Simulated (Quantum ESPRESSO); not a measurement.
# Energy and gap at +3 % biaxial strain: 1T-SbSI, 1 layer

Method. Quantum ESPRESSO 7.5 driven by ASE, PBE, GBRV ultrasoft, ESM (bc1); atomic heights clamped; cell area 14.474 Å² at zero strain.

| strain (%) | energy (meV a cell) | gap on the mesh (eV) |
| --- | --- | --- |
| −3 | 64.04 | 1.680 |
| −1.5 | 15.22 | 1.641 |
| 0 | 0.00 | 1.597 |
| +1.5 | 14.52 | 1.547 |

**Question.** What are energy and gap at +3 %, and how stiff is the sheet?

By hand: About zero, E'' = (15.22 + 14.52 − 2 × 0.00)/1.5² = 13.22 meV per %² and E' = (14.52 − 15.22)/3 = −0.23 meV per %. With E = A K ε², where K = (C11 + C22)/2 + C12 (C11 + C12 for a hexagonal sheet), K = 13.22 × 10/(2 × 14.474) × 16.02 = 73 N/m. The parabola gives E(+3 %) = 0.00 + 3 × (−0.23) + 4.5 × 13.22 = 58.8 meV. Continuing the last slope, the gap is 2 × 1.547 − 1.597 = 1.497 eV.

What the calculation gave: E = 55.6 meV and the gap 1.496 eV. The parabola misses by +3.2 meV, too high, since bonds soften under tension. The gap's line misses by +0.001 eV.

**Limits.** Clamped heights stiffen sheets with several planes. Semilocal gap, no spin-orbit coupling.

Cost of the run (Quantum ESPRESSO, whole script of 5 runs, PBE, SbSI, k-mesh 12×12×1, cutoff 40 Ry): 3.3 min of wall time on 4 MPI ranks of Arm Neoverse V2, shared host.
